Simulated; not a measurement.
# Simulated STM of Co monolayer on Ta(110), started antiferromagnetic, part 2 of 4

Wanted: filled- and empty-state images of Co monolayer on Ta(110), started antiferromagnetic.

Plane-wave DFT, PBE, built-in PAW (the session's first sound run).

So far, work function, upper face (eV): step 2 (relaxation) 4.04.

In doubt: warnings of the run leave room for a lower electronic state, so energies may not be the lowest and differences between runs may mislead.

### 3. Images and spectra

This step: plane-wave DFT, PBE, built-in PAW; Tersoff-Hamann images.

In the Tersoff-Hamann model the current follows the density of the states between the Fermi level and the bias, at the tip's place. That density is a faint tail, so the mesh is dense, empty bands are added and converged tightly, and narrow windows give the spectrum.

File input.yaml:

```yaml
crystal:
  lattice:
    - [4.6810468915, 0.0, 0.0]
    - [0.0, 3.31, 0.0]
    - [0.0, 0.0, 25.9986242596]
  atoms:
    - { symbol: Ta, position: [0.0, 0.0, 0.3269403763] }
    - { symbol: Ta, position: [0.5, 0.5, 0.3269403763] }
    - { symbol: Ta, position: [0.0, 0.5, 0.4169652724] }
    - { symbol: Ta, position: [0.5, 0.0, 0.4169652724] }
    - { symbol: Ta, position: [0.0, 0.0, 0.5066188615] }
    - { symbol: Ta, position: [0.5, 0.5, 0.5066188164] }
    - { symbol: Ta, position: [0.0, 0.5, 0.5981244273] }
    - { symbol: Ta, position: [0.5, 0.0, 0.5981243237] }
    - { symbol: Co, position: [0.0, 0.0, 0.6673336059], spin: 3.0 }
    - { symbol: Co, position: [0.5, 0.5, 0.6673334752], spin: -3.0 }
magnetization:
  spin_polarized: true
kpoints:
  mp_grid: { grid: [14, 18, 1] }
hamiltonian:
  xc: pbe
scf:
  occupations: { method: fermi_dirac, width: 0.05 }
  convergence: { dr2_threshold: 1.0e-09 }
  n_extra_bands: 22
efield:
  axis: 3
  dipole_correction: true
  ramp_position: 0.97
  ramp_width: 0.06
output:
  band_densities:
    - { e_range: [-0.2, 0] }
    - { e_range: [-0.7, 0] }
    - { e_range: [-1.5, 0] }
    - { e_range: [0, 0.2] }
    - { e_range: [0, 0.7] }
    - { e_range: [0, 1.5] }
    - { e_range: [-2.0, -1.8] }
    - { e_range: [-1.8, -1.6] }
    - { e_range: [-1.6, -1.4] }
    - { e_range: [-1.4, -1.2] }
    - { e_range: [-1.2, -1.0] }
    - { e_range: [-1.0, -0.8] }
    - { e_range: [-0.8, -0.6] }
    - { e_range: [-0.6, -0.4] }
    - { e_range: [-0.4, -0.2] }
    - { e_range: [0.2, 0.4] }
    - { e_range: [0.4, 0.6] }
    - { e_range: [0.6, 0.8] }
    - { e_range: [0.8, 1.0] }
    - { e_range: [1.0, 1.2] }
    - { e_range: [1.2, 1.4] }
    - { e_range: [1.4, 1.6] }
    - { e_range: [1.6, 1.8] }
    - { e_range: [1.8, 2.0] }
  band_residual_tolerance: 0.0001
  dos: { projected: true, e_range: [-5, 4] }
  write_potential: true
  write_density: true
  volumetric_format: npy
```

The run is started by

```
dft run input.yaml --threads 4 --pin off --max-ram 6144MiB --backend cpu --events-out ev --progress --plain --runs-dir out
```

Numbers of over 12 decimals in the logs are rounded to 6 here.

The program printed:

```text
[...]
Crystal: 10 atoms, lattice volume = 402.830 Å³
Basis set: ecut = 420 eV, 7931 PW (Γ)
Bands: 91, of which v1, the nominal top of the filled ones, is band 69 counted from 1 (68 counted from 0)
Symmetry: 4 space group operations
k-points: 80 of 252
[...]
Starting moments: Σ|m| = 6 μB on 2 of 10 sites
[...]
SCF iter   1: F=—  HF=-89710.032108 eV  |F-HF|=—  |Δ(HF+E_count)|=         —  Δρ=3.47e-2 (↑3.47e-2 ↓3.47e-2)  dr2=1.02e2  dr2_m=2.65e0  M=0.000 μB ∫|m|=4.458 μB  β_m=0.30  ethr=3.10e-3  p=0.000 e·Å  D=3.44e-7 V/Å  ΔV_dip=-0.00 eV  dr2_dipole=5.63e0  V_vac-E_F(+/−)=7.53/7.53 eV  ⟨swp⟩=8.5  Hψ=66974  notcnv=0  defer=200
[...]
SCF iter  16: F=-89705.665563 eV  HF=-89705.665563 eV  |F-HF|=7.42e-10  |Δ(HF+E_count)|=  6.69e-10  Δρ=2.31e-7 (↑2.31e-7 ↓1.95e-7)  dr2=7.10e-10  dr2_m=2.98e-11  M=-0.000 μB ∫|m|=2.976 μB  ethr=1.00e-12  p=0.065 e·Å  D=2.91e-2 V/Å  ΔV_dip=-0.76 eV  dr2_dipole=8.60e-11  V_vac-E_F(+/−)=4.03/4.79 eV  ⟨swp⟩=15.9  Hψ=72231  notcnv=0
SCF 1 converged in 16 iterations: F = -89705.665563 eV  dr2 = 7.10e-10
[...]
solved again in the potential of the output density, not every published eigenvalue holds within its bar: in spin ↑, 784 eigenvalues moved, the lowest at band 0; the one that moved furthest (k=9, band 1), published at -88.719 eV, moved by -0.00023 eV, against a bar of 0.00014 eV; in spin ↓, 808 eigenvalues moved, the lowest at band 0; the one that moved furthest (k=9, band 0), published at -90.081 eV, moved by -0.000 [...]
[...]
NSCF: frozen V_eff on 1 k-points
efield: sawtooth ramp at fractional position 0.9700 (kept from the solve that this one continues, or follows in the run), width 0.0600; the density the first Hamiltonian is built on has a dipole p = 0.065 e·Å; the dipole correction subtracts the counter field D = 2.91e-2 V/Å, which shifts the + side's vacuum level by -0.76 eV against the − side's; the planar-averaged density in the ramp window peaks in size at 5.8e-6 e/Å³
SCF converged after 16 iterations
Magnetization: -0.0000 μB (69.0000 up, 69.0000 down)
Absolute magnetization: 2.9775 μB (∫|ρ↑−ρ↓|, with the PAW one-centre terms)
[...]
Per-site moments (μB) at R_I (Å): [(-0.00704501, 1.182449), (0.00704509, 1.182449), (0.011085, 1.179200), (-0.011085, 1.179200), (-0.00600818, 1.179200), (0.00600812, 1.179200), (-0.088883, 1.008447), (0.088883, 1.008447), (1.171555, 1.008447), (-1.171555, 1.008447)]
Free energy (F): -89705.665563 eV
[...]
Internal energy: -89705.559666 eV  (E = F + TS)
E sigma→0 (E₀):  -89705.612615 eV
Entropy (-TS):   -0.105897 eV (-10.590 meV/atom)
Fermi energy:    5.251471 eV
Dipole field:    D = 0.029085 V/Å  (p = 0.064749 e·Å, saw-weighted, corrected)
Work function:   Φ+ = 4.0307 eV   Φ− = 4.7868 eV
[...]
--- Band table (eV; the first three rows and the last of 160) ---
  k-point 0 ↑: bands = [... 65 lower, 5.0812, 5.4327, 5.5663, 5.7029, 5.7648, 5.8388, 6.0137, 6.1722, ... 18 higher]
  k-point 1 ↑: bands = [... 65 lower, 5.0684, 5.3881, 5.4999, 5.6835, 5.6839, 5.7425, 6.0822, 6.1026, ... 18 higher]
  k-point 2 ↑: bands = [... 65 lower, 5.0462, 5.2852, 5.3052, 5.4126, 5.6549, 5.6735, 5.9522, 6.2306, ... 18 higher]
  k-point 79 ↓: bands = [... 65 lower, 5.0251, 5.0577, 5.3622, 5.4030, 5.5001, 5.8401, 5.8633, 6.3835, ... 18 higher]
--- Band densities, each state counted as filled ---
  window                                       electrons  max residual (eV)  cut levels
  e_range: [-0.2, 0]                 1.265873 + 1.265873             3.0e-6           0
  e_range: [-0.7, 0]                 5.293651 + 5.293651             3.1e-6           0
  e_range: [-1.5, 0]               12.484127 + 12.484127             3.1e-6           0
  e_range: [0, 0.2]                  1.289683 + 1.289683             8.9e-6           0
  e_range: [0, 0.7]                  3.952381 + 3.952381             4.7e-5           0
  e_range: [0, 1.5]                  6.928571 + 6.928571             4.9e-5           0
  e_range: [-2, -1.8]                1.317460 + 1.317460             3.0e-6           0
  e_range: [-1.8, -1.6]              1.408730 + 1.408730             3.1e-6           0
  e_range: [-1.6, -1.4]              1.936508 + 1.936508             3.1e-6           0
  e_range: [-1.4, -1.2]              1.821429 + 1.821429             3.0e-6           0
  e_range: [-1.2, -1]                1.674603 + 1.674603             3.1e-6           0
  e_range: [-1, -0.8]                1.980159 + 1.980159             3.1e-6           0
  e_range: [-0.8, -0.6]              1.325397 + 1.325397             2.7e-6           0
  e_range: [-0.6, -0.4]              1.662698 + 1.662698             3.1e-6           0
  e_range: [-0.4, -0.2]              1.722222 + 1.722222             3.0e-6           0
  e_range: [0.2, 0.4]                1.432540 + 1.432540             1.0e-5           0
  e_range: [0.4, 0.6]                0.853175 + 0.853175             4.7e-5           0
  e_range: [0.6, 0.8]                0.666667 + 0.666667             4.7e-5           0
  e_range: [0.8, 1]                  0.924603 + 0.924603             4.9e-5           0
  e_range: [1, 1.2]                  0.571429 + 0.571429             4.3e-5           0
  e_range: [1.2, 1.4]                1.003968 + 1.003968             4.7e-5           0
  e_range: [1.4, 1.6]                0.511905 + 0.511905             3.5e-5           0
  e_range: [1.6, 1.8]                0.511905 + 0.511905             3.4e-5           0
  e_range: [1.8, 2]                  0.626984 + 0.626984             3.5e-5           0
```

Wall time 4.4 min (4 threads of Intel Xeon Platinum 8488C (Sapphire Rapids), shared host); peak memory 5.4 GiB; 17 min of CPU time.

In the SCF lines HF is the Harris–Foulkes energy and dr2 the Hartree energy of the density residual, in eV; the loop may stop once dr2 is under the threshold and the program's other checks hold. Hψ counts applications of the Hamiltonian.

This step gave:

```
energy at zero smearing        : -89705.6126 eV
work function, upper face      : 4.031 eV
work function, lower face      : 4.787 eV
dipole along the normal        : 0.06475 e·Å
decay constant at -0.2 V       : 1.100 Å⁻¹
decay constant at -0.7 V       : 1.147 Å⁻¹
decay constant at -1.5 V       : 1.174 Å⁻¹
decay constant at +0.2 V       : 1.070 Å⁻¹
decay constant at +0.7 V       : 1.009 Å⁻¹
decay constant at +1.5 V       : 0.9742 Å⁻¹
step between the vacuum levels : -0.7562 eV
```

Tip height over the top atom over a1 and a2. Constant current at the density 2.637e-05 e/Å^3, sample bias +0.2 V.

Ten even steps from '_' (3.474 Å) to '@' (3.530 Å):
```
@@@@%%**==::..______..::==**%%@@
@@%%##++==::..______..::==++##%%
%%%%##++==::::......::::==++##%%
####**++----::::::::::----++**##
****++==------------------==++**
++======--======++======--======
----------==++******++==--------
::::::----++**######**++----::::
....::::==++##%%%%%%##++==::::..
____..::==++##%%@@%%##++==::..__
____..::==**%%@@@@@@%%**==::..__
______::==**%%@@@@@@%%**==::____
____..::==**%%@@@@@@%%**==::..__
____..::==++##%%@@%%##++==::..__
....::::==++##%%%%%%##++==::::..
::::::----++**######**++----::::
----------==++******++==--------
++======--======++======--======
****++==------------------==++**
####**++----::::::::::----++**##
%%%%##++==::::......::::==++##%%
@@%%##++==::..______..::==++##%%
@@@@%%**==::..______..::==**%%@@
@@@@%%**==::__________::==**%%@@
```
Columns: a1 from 0 to 0.938; rows upwards: a2 from 0 to 0.958.

Tip height over the top atom over a1 and a2. Constant current at the density 2.637e-05 e/Å^3, sample bias +0.2 V, tip polarisation 0.4 along the up spin.

Ten even steps from '0' (3.464 Å) to '9' (3.535 Å):
```
8865320000023568
8765321000123567
7765322111223567
7665432222234566
6654433333334456
5554444555444455
5444455666554444
4444556777655444
3334567888765433
3334568999865433
2334568999865433
2234578999875432
2334568999865433
3334568999865433
3334567888765433
4444556777655444
5444455666554444
5554444555444455
6654433333334456
7665432222234566
7765322111223567
8765321000123567
8865320000023568
8875310000013578
```
Columns: a1 from 0 to 0.938; rows upwards: a2 from 0 to 0.958.

Tip height over the top atom over a1 and a2. Constant current at the density 6.208e-04 e/Å^3, sample bias +1.5 V.

Values in Å, 22 rows by 16 columns, each cell a mean:
```
3.518 3.517 3.512 3.506 3.499 3.492 3.487 3.484 3.483 3.484 3.487 3.492 3.499 3.506 3.512 3.517
3.516 3.515 3.511 3.505 3.499 3.493 3.489 3.486 3.486 3.486 3.489 3.493 3.499 3.505 3.511 3.515
3.513 3.511 3.508 3.504 3.499 3.494 3.492 3.490 3.489 3.490 3.492 3.494 3.499 3.504 3.508 3.511
3.509 3.508 3.505 3.502 3.499 3.496 3.495 3.493 3.493 3.493 3.495 3.496 3.499 3.502 3.505 3.508
3.504 3.503 3.502 3.500 3.499 3.498 3.498 3.498 3.498 3.498 3.498 3.498 3.499 3.500 3.502 3.503
3.498 3.498 3.499 3.498 3.499 3.500 3.501 3.503 3.503 3.503 3.501 3.500 3.499 3.498 3.499 3.498
3.494 3.494 3.495 3.496 3.499 3.502 3.505 3.507 3.508 3.507 3.505 3.502 3.499 3.496 3.495 3.494
3.489 3.490 3.492 3.495 3.499 3.503 3.508 3.511 3.513 3.511 3.508 3.503 3.499 3.495 3.492 3.490
3.486 3.487 3.489 3.493 3.499 3.505 3.511 3.514 3.516 3.514 3.511 3.505 3.499 3.493 3.489 3.487
3.483 3.484 3.487 3.492 3.499 3.506 3.512 3.517 3.518 3.517 3.512 3.506 3.499 3.492 3.487 3.484
3.483 3.484 3.487 3.492 3.499 3.506 3.512 3.517 3.519 3.517 3.512 3.506 3.499 3.492 3.487 3.484
3.483 3.484 3.487 3.492 3.499 3.506 3.512 3.517 3.518 3.517 3.512 3.506 3.499 3.492 3.487 3.484
3.486 3.487 3.489 3.493 3.499 3.505 3.511 3.515 3.517 3.515 3.511 3.505 3.499 3.493 3.489 3.487
3.489 3.490 3.492 3.494 3.499 3.503 3.508 3.511 3.513 3.511 3.508 3.503 3.499 3.494 3.492 3.490
3.493 3.493 3.495 3.496 3.499 3.502 3.505 3.508 3.509 3.508 3.505 3.502 3.499 3.496 3.495 3.493
3.498 3.498 3.498 3.498 3.499 3.500 3.502 3.503 3.504 3.503 3.502 3.500 3.499 3.498 3.498 3.498
3.503 3.503 3.502 3.500 3.499 3.498 3.499 3.499 3.499 3.499 3.499 3.498 3.499 3.500 3.502 3.503
3.508 3.507 3.505 3.502 3.499 3.496 3.495 3.494 3.494 3.494 3.495 3.496 3.499 3.502 3.505 3.507
3.513 3.511 3.508 3.503 3.499 3.495 3.492 3.490 3.489 3.490 3.492 3.495 3.499 3.503 3.508 3.511
3.516 3.514 3.510 3.505 3.499 3.493 3.489 3.487 3.486 3.487 3.489 3.493 3.499 3.505 3.510 3.514
3.518 3.517 3.512 3.506 3.499 3.492 3.487 3.484 3.483 3.484 3.487 3.492 3.499 3.506 3.512 3.517
3.519 3.517 3.512 3.506 3.499 3.492 3.487 3.484 3.483 3.484 3.487 3.492 3.499 3.506 3.512 3.517
```
Columns: a1 from 0 to 0.938; rows upwards: a2 from 0 to 0.958.

Tip height over the top atom over a1 and a2. Constant current at the density 1.204e-04 e/Å^3, sample bias -1.5 V.

Values in Å, 22 rows by 16 columns, each cell a mean:
```
3.505 3.505 3.505 3.504 3.502 3.499 3.495 3.492 3.491 3.492 3.495 3.499 3.502 3.504 3.505 3.505
3.504 3.504 3.504 3.504 3.502 3.499 3.496 3.493 3.491 3.493 3.496 3.499 3.502 3.504 3.504 3.504
3.502 3.503 3.503 3.503 3.502 3.500 3.497 3.494 3.493 3.494 3.497 3.500 3.502 3.503 3.503 3.503
3.501 3.501 3.502 3.503 3.502 3.500 3.498 3.496 3.495 3.496 3.498 3.500 3.502 3.503 3.502 3.501
3.499 3.500 3.501 3.502 3.502 3.501 3.499 3.498 3.497 3.498 3.499 3.501 3.502 3.502 3.501 3.500
3.497 3.498 3.499 3.501 3.502 3.501 3.500 3.499 3.499 3.499 3.500 3.501 3.502 3.501 3.499 3.498
3.495 3.496 3.498 3.500 3.502 3.503 3.502 3.501 3.501 3.501 3.502 3.503 3.502 3.500 3.498 3.496
3.493 3.494 3.497 3.500 3.502 3.503 3.503 3.503 3.502 3.503 3.503 3.503 3.502 3.500 3.497 3.494
3.491 3.493 3.496 3.499 3.502 3.504 3.504 3.504 3.504 3.504 3.504 3.504 3.502 3.499 3.496 3.493
3.491 3.492 3.495 3.499 3.502 3.504 3.505 3.505 3.505 3.505 3.505 3.504 3.502 3.499 3.495 3.492
3.490 3.492 3.495 3.499 3.502 3.504 3.505 3.505 3.505 3.505 3.505 3.504 3.502 3.499 3.495 3.492
3.491 3.492 3.495 3.499 3.502 3.504 3.505 3.505 3.505 3.505 3.505 3.504 3.502 3.499 3.495 3.492
3.491 3.493 3.496 3.499 3.502 3.504 3.504 3.504 3.504 3.504 3.504 3.504 3.502 3.499 3.496 3.493
3.493 3.494 3.496 3.500 3.502 3.503 3.503 3.503 3.502 3.503 3.503 3.503 3.502 3.500 3.496 3.494
3.495 3.496 3.498 3.500 3.502 3.503 3.502 3.501 3.501 3.501 3.502 3.503 3.502 3.500 3.498 3.496
3.497 3.498 3.499 3.501 3.502 3.502 3.501 3.500 3.499 3.500 3.501 3.502 3.502 3.501 3.499 3.498
3.499 3.499 3.501 3.502 3.502 3.501 3.499 3.498 3.497 3.498 3.499 3.501 3.502 3.502 3.501 3.499
3.501 3.501 3.502 3.503 3.502 3.500 3.498 3.496 3.495 3.496 3.498 3.500 3.502 3.503 3.502 3.501
3.502 3.503 3.503 3.503 3.502 3.500 3.497 3.494 3.493 3.494 3.497 3.500 3.502 3.503 3.503 3.503
3.504 3.504 3.504 3.504 3.502 3.499 3.496 3.493 3.492 3.493 3.496 3.499 3.502 3.504 3.504 3.504
3.505 3.505 3.505 3.504 3.502 3.499 3.495 3.492 3.491 3.492 3.495 3.499 3.502 3.504 3.505 3.505
3.505 3.505 3.505 3.504 3.502 3.499 3.495 3.492 3.490 3.492 3.495 3.499 3.502 3.504 3.505 3.505
```
Columns: a1 from 0 to 0.938; rows upwards: a2 from 0 to 0.958.

Density over a1 and a2. Constant height 3.5 Å over the top atom, sample bias -1.5 V, tip polarisation 0.4 along the up spin.

Values in units of 1e-4 e/Å³, 22 rows by 16 columns, each cell a mean:
```
1.4 1.4 1.3 1.3 1.2 1.2 1.1 1.1 1.0 1.1 1.1 1.2 1.2 1.3 1.3 1.4
1.4 1.4 1.3 1.3 1.2 1.2 1.1 1.1 1.0 1.1 1.1 1.2 1.2 1.3 1.3 1.4
1.4 1.4 1.3 1.3 1.2 1.2 1.1 1.1 1.0 1.1 1.1 1.2 1.2 1.3 1.3 1.4
1.4 1.4 1.3 1.3 1.2 1.2 1.1 1.1 1.0 1.1 1.1 1.2 1.2 1.3 1.3 1.4
1.4 1.3 1.3 1.3 1.2 1.2 1.1 1.1 1.0 1.1 1.1 1.2 1.2 1.3 1.3 1.3
1.3 1.3 1.3 1.3 1.2 1.1 1.1 1.1 1.0 1.1 1.1 1.1 1.2 1.3 1.3 1.3
1.3 1.3 1.3 1.3 1.2 1.1 1.1 1.1 1.0 1.1 1.1 1.1 1.2 1.3 1.3 1.3
1.3 1.3 1.3 1.2 1.2 1.1 1.1 1.1 1.0 1.1 1.1 1.1 1.2 1.2 1.3 1.3
1.3 1.3 1.3 1.2 1.2 1.1 1.1 1.1 1.0 1.1 1.1 1.1 1.2 1.2 1.3 1.3
1.3 1.3 1.3 1.2 1.2 1.1 1.1 1.1 1.0 1.1 1.1 1.1 1.2 1.2 1.3 1.3
1.3 1.3 1.3 1.2 1.2 1.1 1.1 1.1 1.0 1.1 1.1 1.1 1.2 1.2 1.3 1.3
1.3 1.3 1.3 1.2 1.2 1.1 1.1 1.1 1.0 1.1 1.1 1.1 1.2 1.2 1.3 1.3
1.3 1.3 1.3 1.2 1.2 1.1 1.1 1.1 1.0 1.1 1.1 1.1 1.2 1.2 1.3 1.3
1.3 1.3 1.3 1.2 1.2 1.1 1.1 1.1 1.0 1.1 1.1 1.1 1.2 1.2 1.3 1.3
1.3 1.3 1.3 1.3 1.2 1.1 1.1 1.1 1.0 1.1 1.1 1.1 1.2 1.3 1.3 1.3
1.3 1.3 1.3 1.3 1.2 1.1 1.1 1.1 1.0 1.1 1.1 1.1 1.2 1.3 1.3 1.3
1.4 1.3 1.3 1.3 1.2 1.2 1.1 1.1 1.0 1.1 1.1 1.2 1.2 1.3 1.3 1.3
1.4 1.4 1.3 1.3 1.2 1.2 1.1 1.1 1.0 1.1 1.1 1.2 1.2 1.3 1.3 1.4
1.4 1.4 1.3 1.3 1.2 1.2 1.1 1.1 1.0 1.1 1.1 1.2 1.2 1.3 1.3 1.4
1.4 1.4 1.3 1.3 1.2 1.2 1.1 1.1 1.0 1.1 1.1 1.2 1.2 1.3 1.3 1.4
1.4 1.4 1.3 1.3 1.2 1.2 1.1 1.1 1.0 1.1 1.1 1.2 1.2 1.3 1.3 1.4
1.4 1.4 1.3 1.3 1.2 1.2 1.1 1.1 1.0 1.1 1.1 1.2 1.2 1.3 1.3 1.4
```
Columns: a1 from 0 to 0.938; rows upwards: a2 from 0 to 0.958.

The local density of states 4 A over the top atom by energy, zero at the Fermi level; values in e/(Å³ eV):

| energy (eV) | mean over the cell | over the first top atom | over the second top atom | over Co (atom 9) | over Ta (atom 7) |
| --- | --- | --- | --- | --- | --- |
| -1.90 | 1.1e-5 | 1.0e-5 | 1.0e-5 | 1.0e-5 | 1.1e-5 |
| -1.70 | 2.5e-5 | 2.5e-5 | 2.5e-5 | 2.5e-5 | 2.6e-5 |
| -1.50 | 3.1e-5 | 3.1e-5 | 3.1e-5 | 3.1e-5 | 3.1e-5 |
| -1.30 | 4.0e-5 | 4.1e-5 | 4.1e-5 | 4.1e-5 | 3.9e-5 |
| -1.10 | 1.2e-5 | 1.2e-5 | 1.2e-5 | 1.2e-5 | 1.2e-5 |
| -0.90 | 1.3e-5 | 1.2e-5 | 1.2e-5 | 1.2e-5 | 1.4e-5 |
| -0.70 | 9.5e-6 | 9.2e-6 | 9.2e-6 | 9.2e-6 | 9.6e-6 |
| -0.50 | 1.6e-5 | 1.5e-5 | 1.5e-5 | 1.5e-5 | 1.6e-5 |
| -0.30 | 2.9e-5 | 2.9e-5 | 2.9e-5 | 2.9e-5 | 2.8e-5 |
| -0.10 | 4.7e-5 | 4.9e-5 | 4.9e-5 | 4.9e-5 | 4.6e-5 |
| 0.10 | 4.5e-5 | 4.7e-5 | 4.7e-5 | 4.7e-5 | 4.4e-5 |
| 0.30 | 6.5e-5 | 6.7e-5 | 6.7e-5 | 6.7e-5 | 6.4e-5 |
| 0.50 | 8.9e-5 | 8.9e-5 | 8.9e-5 | 8.9e-5 | 8.9e-5 |
| 0.70 | 1.7e-4 | 1.7e-4 | 1.7e-4 | 1.7e-4 | 1.7e-4 |
| 0.90 | 3.5e-4 | 3.6e-4 | 3.6e-4 | 3.6e-4 | 3.5e-4 |
| 1.10 | 1.8e-4 | 1.8e-4 | 1.8e-4 | 1.8e-4 | 1.8e-4 |
| 1.30 | 2.2e-4 | 2.2e-4 | 2.2e-4 | 2.2e-4 | 2.1e-4 |
| 1.50 | 1.7e-4 | 1.7e-4 | 1.7e-4 | 1.7e-4 | 1.6e-4 |
| 1.70 | 4.3e-4 | 4.3e-4 | 4.3e-4 | 4.3e-4 | 4.3e-4 |
| 1.90 | 6.4e-4 | 6.5e-4 | 6.5e-4 | 6.5e-4 | 6.4e-4 |

Table of spin polarisation of the vacuum states at 4 A by energy, zero at the Fermi level:

| energy (eV) | mean over the cell | over the first top atom | over the second top atom | over Co (atom 9) | over Ta (atom 7) |
| --- | --- | --- | --- | --- | --- |
| -1.90 | 1.8e-6 | -0.0409 | 0.0410 | -0.0409 | 0.0559 |
| -1.70 | -1.2e-6 | 0.0919 | -0.0919 | 0.0919 | 0.0274 |
| -1.50 | 5.0e-7 | 0.166 | -0.166 | 0.166 | 0.128 |
| -1.30 | 3.3e-6 | 0.264 | -0.264 | 0.264 | 0.164 |
| -1.10 | -3.4e-7 | 0.498 | -0.498 | 0.498 | 0.340 |
| -0.90 | 2.4e-6 | 0.170 | -0.170 | 0.170 | 0.0834 |
| -0.70 | -4.0e-6 | 0.460 | -0.460 | 0.460 | 0.312 |
| -0.50 | -1.1e-6 | 0.551 | -0.551 | 0.551 | 0.378 |
| -0.30 | -2.7e-6 | 0.535 | -0.535 | 0.535 | 0.454 |
| -0.10 | 3.3e-6 | 0.240 | -0.240 | 0.240 | 0.295 |
| 0.10 | 6.8e-6 | -0.00190 | 0.00191 | -0.00190 | 0.0484 |
| 0.30 | 4.8e-6 | -0.0999 | 0.0999 | -0.0999 | -0.0266 |
| 0.50 | 2.8e-6 | 0.0285 | -0.0285 | 0.0285 | 0.0571 |
| 0.70 | 3.9e-6 | 0.00435 | -0.00435 | 0.00435 | 0.0102 |
| 0.90 | -4.4e-7 | -0.0191 | 0.0191 | -0.0191 | -0.0245 |
| 1.10 | -6.8e-7 | -0.0274 | 0.0274 | -0.0274 | -0.0566 |
| 1.30 | -1.4e-6 | -0.321 | 0.321 | -0.321 | -0.351 |
| 1.50 | 4.9e-7 | 0.00485 | -0.00485 | 0.00485 | -0.0678 |
| 1.70 | 4.1e-7 | 0.00118 | -0.00118 | 0.00118 | 0.00751 |
| 1.90 | 4.1e-6 | 0.0212 | -0.0212 | 0.0212 | 0.0104 |

(Continued in part 3 of 4.)

[Logs are printed without paths, hosts, clocks, repeated set-up lines and the standing remarks that a program may print on its own settings, such as how far it seeks lower states.]

[Hosts, paths, dates, database ids (printed as entryN), source tags and the programs' standing remarks are cut or masked in the printed files.]
